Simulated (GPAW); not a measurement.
Records of electronic-structure calculations.

```
! title: STM contrast on a 8-layer slab of Li(100)
! method: GPAW, PAW setups; slab in vacuum (and 1 further level or step)
! program: GPAW 26.7.0
! settings of one run: mode pw, cutoff 400 eV, PBE, k mesh (9, 9), fermi-dirac smearing, smearing width 0.1 eV, nbands 300, dipole on, probe 4.8 Å, height 3 Å, STM (-2, -1, 1.5) V
! cost: 3 runs, 7.1 min in all on 1 thread of Arm Neoverse V2, shared host (the runs of this entry)
! notes: The images are of Tersoff-Hamann type: an s-wave tip, no tip-sample forces, heights closer than in a microscope. The in-plane lattice was kept as typed, which isn’t the functional’s own and leaves some strain; spin-orbit coupling and temperature are left out.
! work function, upper and lower face: 2.981 and 2.992 eV
! dipole along the normal: 8.7e-4 e Å
! corrugation at -2 V: 0.0125 Å
! corrugation at -1 V: 0.0126 Å
! corrugation at 1.5 V: 0.0111 Å
CELL_PARAMETERS angstrom
3.49000 0.00000 0.00000
0.00000 3.49000 0.00000
0.00000 0.00000 26.21500
ATOMIC_POSITIONS crystal
Li 0.50000 0.50000 0.26702
Li 0.00000 0.00000 0.33359
Li 0.50000 0.50000 0.40015
Li 0.00000 0.00000 0.46672
Li 0.50000 0.50000 0.53252
Li 0.00000 0.00000 0.59743
Li 0.50000 0.50000 0.65947
Li 0.00000 0.00000 0.72573
```

[Logs are printed without paths, hosts, clocks, repeated set-up lines and the standing remarks that a program may print on its own settings, such as how far it seeks lower states.]

[Hosts, paths, dates, database ids (printed as entryN), source tags and the programs' standing remarks are cut or masked in the printed files.]
